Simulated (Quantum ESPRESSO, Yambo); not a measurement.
# Te2Mo (2H monolayer): G0W0 with Yambo, start to end, part 2 of 3

Aim: the G0W0 gap of Te2Mo (2H monolayer) on PBE, step by step.

Quantum ESPRESSO 7.5 and Yambo 5.3.0; PBE and many-body steps on it, plane waves. Known limits of the many-body steps: not at the basis limit; no spin-orbit coupling.

So far. Step 2 (Ground state): The gap is direct, at (0.333, 0.333, 0.000). Step 3 (Bands along the symmetry lines): The gap is 1.071 eV, as in the run before at this level.

## (4) Empty states on the mesh, 6×6×1 mesh, 118 bands

Level of this step: DFT, PBE, plane waves, norm-conserving pseudopotentials (Quantum ESPRESSO).

The sums over transitions need many empty states on a uniform mesh; this step solves for them.

Contents of pw.in:

```
&control
  calculation = 'nscf'
  prefix = 'x'
  outdir = 'o'
  pseudo_dir = 'pseudo'
/
&system
  ibrav = 0
  nat = 3
  ntyp = 2
  ecutwfc = 88.0
  nbnd = 118
  force_symmorphic = .true.
/
&electrons
  conv_thr = 1e-9
  electron_maxstep = 80
  diago_full_acc = .true.
  diago_thr_init = 5e-6
/
ATOMIC_SPECIES
  Mo 95.95 Mo.upf
  Te 127.6 Te.upf
CELL_PARAMETERS angstrom
  3.5599692558 0.0000000001 0.0000000000
  -1.7799846279 3.0830238122 0.0000000000
  0.0000000000 0.0000000000 17.0000000000
ATOMIC_POSITIONS crystal
  Mo 0.3333333333 0.6666666667 0.5000000000
  Te 0.6666666667 0.3333333333 0.6065206776
  Te 0.6666666667 0.3333333333 0.3934793224
K_POINTS automatic
  6 6 1 0 0 0
```

Run with:

```console
$ OMP_NUM_THREADS=1 mpirun -n 4 pw.x -nk 4 -in pw.in > pw.out
```

Log:

```text
[banner, memory and clock lines left out]
Program PWSCF v.7.5 starts

     Atomic positions and unit cell read from directory:
     o/x.save/

     Message from routine setup:
     using ibrav=0 with symmetry is DISCOURAGED, use correct ibrav instead

     G-vector sticks info

     bravais-lattice index     =            0
     lattice parameter (alat)  =       6.7274  a.u.
     unit-cell volume          =    1259.1244 (a.u.)^3
     number of atoms/cell      =            3
     number of atomic types    =            2
     number of electrons       =        62.00
     number of Kohn-Sham states=          118
     kinetic-energy cutoff     =      88.0000  Ry
     charge density cutoff     =     352.0000  Ry
     Exchange-correlation= PBE
                           (   1   4   3   4   0   0   0)

     celldm(1)=   6.727367  celldm(2)=   0.000000  celldm(3)=   0.000000
     celldm(4)=   0.000000  celldm(5)=   0.000000  celldm(6)=   0.000000

     crystal axes: (cart. coord. in units of alat)
               a(1) = (   1.000000   0.000000   0.000000 )
               a(2) = (  -0.500000   0.866025   0.000000 )
               a(3) = (   0.000000   0.000000   4.775322 )

     reciprocal axes: (cart. coord. in units 2 pi/alat)
               b(1) = (  1.000000  0.577350 -0.000000 )
               b(2) = ( -0.000000  1.154701  0.000000 )
               b(3) = (  0.000000 -0.000000  0.209410 )
     Pseudo is Norm-conserving + core correction, Zval = 14.0
     Generated using ONCVPSP code by D. R. Hamann
     Using radial grid of 1640 points,  6 beta functions with:
     Pseudo is Norm-conserving + core correction, Zval = 24.0
     Generated using ONCVPSP code by D. R. Hamann
     Using radial grid of 1294 points,  8 beta functions with:
     Mo               14.00    95.95000     Mo( 1.00)
     Te               24.00   127.60000     Te( 1.00)

     12 Sym. Ops. (no inversion) found

   Cartesian axes

     site n.     atom                  positions (alat units)
         1        Mo     tau(   1) = (  -0.0000000   0.5773503   2.3876611  )
         2        Te     tau(   2) = (   0.5000000   0.2886751   2.8963316  )
         3        Te     tau(   3) = (   0.5000000   0.2886751   1.8789905  )

     number of k points=     7
                       cart. coord. in units 2pi/alat
        k(    1) = (   0.0000000   0.0000000   0.0000000), wk =   0.0555556
        k(    2) = (  -0.0000000   0.1924501   0.0000000), wk =   0.3333333
        k(    3) = (  -0.0000000   0.3849002   0.0000000), wk =   0.3333333
        k(    4) = (   0.0000000  -0.5773503   0.0000000), wk =   0.1666667
        k(    5) = (   0.1666667   0.2886751   0.0000000), wk =   0.3333333
        k(    6) = (   0.1666667   0.4811252   0.0000000), wk =   0.6666667
        k(    7) = (   0.3333333   0.5773503   0.0000000), wk =   0.1111111

     Dense  grid:   140309 G-vectors     FFT dimensions: (  45,  45, 192)

     The potential is recalculated from file :
     o/x.save/charge-density

     Starting wfcs are   36 randomized atomic wfcs +   82 random wfcs

     Band Structure Calculation

     End of band structure calculation

          k = 0.0000 0.0000 0.0000 ( 17453 PWs)   bands (ev):

  -156.5634-156.5634-106.6117-106.6117-106.6117-106.6117-106.5419-106.5418
   -58.1057 -33.9108 -33.9108 -33.9009 -33.9009 -33.8481 -33.8481 -33.8380
   -33.8380 -33.8258 -33.8177 -32.2460 -32.1206 -32.1206  -9.9033  -8.9840
    -2.2897   0.9034   0.9816   0.9816   1.7418   1.7418   2.1622   5.6313
[...]
[... 3 further rows ...]
[...]
33.2722  33.8887  33.8887  34.4733  34.6125  34.6126

          k =-0.0000 0.1925 0.0000 ( 17487 PWs)   bands (ev):

  -156.5634-156.5634-106.6117-106.6117-106.6117-106.6117-106.5419-106.5418
[...]
[... 3 further rows ...]
[...]
33.5633  33.6580  33.8928  33.9166  34.1898  34.9614

          k =-0.0000 0.3849 0.0000 ( 17540 PWs)   bands (ev):

  -156.5634-156.5634-106.6118-106.6118-106.6117-106.6117-106.5419-106.5418
[...]
22.8169  22.8641  23.1568  23.3337  23.8120  24.4436  24.6500  24.9329
     [... 3 further rows ...]
    32.2340  32.4693  32.5993  32.6316  33.1524  33.1892  33.5555  33.9014
    34.0526  34.2135  34.5843  34.7701  35.1598  35.3265

          k = 0.0000-0.5774 0.0000 ( 17560 PWs)   bands (ev):

     [... further k-points ...]

     highest occupied, lowest unoccupied level (ev):     2.6119    3.6828

     XML data file, pseudopotentials, collected wavefunctions
```

It took 48 s on 4 MPI ranks of Arm Neoverse V2, shared host; peak memory 1.1 GiB.

This step gave:

```
gap                                                           : 1.071 eV
k of the valence top                                          : 0.3333, 0.3333, 0
k of the conduction bottom                                    : 0.3333, 0.3333, 0
least direct gap                                              : 1.071 eV
k points computed                                             : 7
lowest point of the top converged band, above the valence top : 32.00 eV
```

On this mesh the gap is 1.071 eV.

## (5) Conversion and set-up

This step: Yambo 5.3.0; conversion and set-up on PBE, plane waves, norm-conserving pseudopotentials.

The states are converted to the many-body program's format and the q mesh is built.

Run with:

```console
$ (cd o/x.save; p2y > p2y.log; mv SAVE ../..); yambo > setup.log
```

Log:

```text
 Yambo, version 5.3.0

 [02] CORE Variables Setup
 =========================

  [02.01] Unit cells
  ==================

  Cell kind             :  HCP
  Atoms in the cell     :  Mo  Te
  number of Mo atoms    :  1
  number of Te atoms    :  2

  List of atomic masses
  Mass of Mo    :  95.95000
  Mass of Te    :  127.6000

  List of atomic coordinates    : [cc]
  Mo1       : -0.33637E-09   3.8840       16.063      order 1
  Te1       :   3.36368   1.94202  19.48469  order 2
  Te2       :   3.36368   1.94202  12.64066  order 3

  Alat factors          :   6.72737   5.82607  32.12534 [a.u.]
  Direct lattice volume :   1259.12    [a.u.]
  Direct lattice vectors:  A[ 1 ]  A[ 2 ]  A[ 3 ]
   A[ 1 ]:   1.0000      0.32436E-10   0.0000      [iru]
    6.7274      0.18897E-09   0.0000      [cc]
   A[ 2 ]: -0.500000  1.000000  0.000000  [iru]
  -3.363683  5.826071  0.000000  [cc]
   A[ 3 ]:  0.000000  0.000000  1.000000  [iru]
    0.00000   0.00000  32.12534  [cc]

  Recip. lattice volume :  0.197002 [a.u.]
  Recip. lattice vectors:  B[ 1 ]  B[ 2 ]  B[ 3 ]
   B[ 1 ]:  1.000000  0.500000  0.000000  [iku]
   0.933974  0.539230 -0.000000  [cc]
   B[ 2 ]: -0.32436E-10   1.0000       0.0000      [iku]
  -0.30294E-10   1.0785       0.0000      [cc]
   B[ 3 ]:  0.000000  0.000000  1.000000  [iku]
   0.000000 -0.000000  0.195583  [cc]

  [02.02] Symmetries
  ==================

  Inversion symmetry    : yes
  Spatial inversion     : no
  Inversion index       :  13
  K-space Time-reversal : yes
  Magnetic symmetries   : no
  Time-reversal derived K-space symmetries:  13  24
  Group table correct   : yes
  Symmetries units      :  [cc]

   [S  1]:   1.0000      0.53263E-26   0.0000     -0.44181E-16   1.0000       0.0000       0.0000       0.0000       1.0000
   [S  2]:  -1.0000     -0.56180E-10   0.0000      0.19663E-15   1.0000       0.0000       0.0000       0.0000      -1.0000
   [S  3]: -0.500000  0.866025  0.000000 -0.866025 -0.500000  0.000000  0.000000  0.000000  1.000000
[...]
[S  9]: -0.500000 -0.866025  0.000000  0.866025 -0.500000  0.000000  0.000000  0.000000 -1.000000
   [S 10]: -0.500000  0.866025  0.000000 -0.866025 -0.500000  0.000000  0.000000  0.000000 -1.000000
     [... 12 further rows ...]
   [S*23]: -0.500000 -0.866025 -0.000000 -0.866025  0.500000 -0.000000 -0.000000 -0.000000 -1.000000
   [S*24]: -0.500000  0.866025 -0.000000  0.866025  0.500000 -0.000000 -0.000000 -0.000000 -1.000000

  [02.03] Reciprocal space
  ========================

  nG shells         :   6365
  nG charge         :  140309
  nG WFs            :  21027
  nC WFs            :  17598
  G-vecs. in first 80 shells:  [ Number ]
     1    3    5    7    9   11   17   29   41
    43   55   67   69   81   83   95  107  109
   115  127  139  151  153  165  177  189  201
[...]
777   789   801   803   815   827   851   863
  ...
[...]
K/Q-points units:
  rlu = crystal or reduced units; cc = cartesian coordinates; iku = interal k-units

  K [1]          [rlu]:  0.000000  0.000000  0.000000
         WF components:  17453
  K [2]          [rlu]: -0.15506E-26  0.16667       0.0000
         WF components:  17487
  K [3]          [rlu]: -0.63863E-26  0.33333       0.0000
         WF components:  17540
  K [4]          [rlu]: -0.10568E-26 -0.50000       0.0000
         WF components:  17560
  K [5]          [rlu]:  0.166667  0.166667  0.000000
         WF components:  17534
  K [6]          [rlu]:  0.166667  0.333333  0.000000
         WF components:  17591
  K [7]          [rlu]:  0.333333  0.333333  0.000000
         WF components:  17598

  [02.05] Energies & Occupations
  ==============================

  [X] === General ===
  [X] Electronic Temperature                        :  0.000000  0.000000 [eV K]
  [X] Bosonic    Temperature                        :  0.000000  0.000000 [eV K]
  [X] Finite Temperature mode                       : no
  [X] El. density                                   :  0.33229E+24 [cm-3]
  [X] Fermi Level                                   :  2.611924 [eV]

  [X] === Gaps and Widths ===
  [X] Conduction Band Min                           :  1.070852 [eV]
  [X] Valence Band Max                              :  0.000000 [eV]
  [X] Filled Bands                                  :  31
  [X] Empty Bands                                   :   32  118
  [X] Direct Gap                                    :  1.070852 [eV]
  [X] Direct Gap localized at k                     :   7
  [X] Indirect Gap                                  :  1.070852 [eV]
  [X] Indirect Gap between kpts                     :   7   7
  [X] Last valence band width                       :  0.683937 [eV]
  [X] 1st conduction band width                     :  1.948565 [eV]

  E @ K [1]:  [eV]
  -159.1753 -159.1753 -109.2236 -109.2236 -109.2236 -109.2236 -109.1538 -109.1537
[...]
occ @ K [1]
[...]
E @ K [2]:  [eV]
[...]
occ @ K [2]
[...]
E @ K [3]:  [eV]
[...]
occ @ K [3]
[...]
E @ K [4]:  [eV]
[...]
occ @ K [4]
[...]
E @ K [5]:  [eV]
[...]
occ @ K [5]
[...]
E @ K [6]:  [eV]
[...]
occ @ K [6]
[...]
E @ K [7]:  [eV]
[...]
occ @ K [7]
[...]
0.000000  0.000000  0.000000  0.000000  0.000000  0.000000  0.000000  0.000000
   0.000000  0.000000  0.000000  0.000000  0.000000  0.000000  0.000000  0.000000

 [03] Transferred momenta grid and indexing
 ==========================================

 IBZ Q-points                                      :   7
 BZ  Q-points                                      :   36

 K/Q-points units:
 rlu = crystal or reduced units; cc = cartesian coordinates; iku = interal k-units

 Q [1]          [rlu]:  0.000000  0.000000  0.000000
 Q [2]          [rlu]: -0.85027E-17  0.16667       0.0000
 Q [3]          [rlu]: -0.17005E-16  0.33333       0.0000
 Q [4]          [rlu]:  0.25508E-16 -0.50000       0.0000
 Q [5]          [rlu]:  0.166667  0.166667  0.000000
 Q [6]          [rlu]:  0.166667  0.333333  0.000000
 Q [7]          [rlu]:  0.333333  0.333333  0.000000

  [03.01] X indexes
  =================

   [03.01.01] Sigma indexes
   ========================

 [06] Game Over & Game summary
```

[end of part 2 of 3]

[Paths, hosts, dates, memory and timing lines, banners, echoed tables and standing remarks are left out of the program output.]

[Logs are printed without paths, hosts, clocks, repeated set-up lines and the standing remarks that a program may print on its own settings, such as how far it seeks lower states.]

[Runs of the session that timed out or met a known fault of the program may be left out.]

[Hosts, paths, dates, database ids (printed as entryN), source tags and the programs' standing remarks are cut or masked in the printed files.]
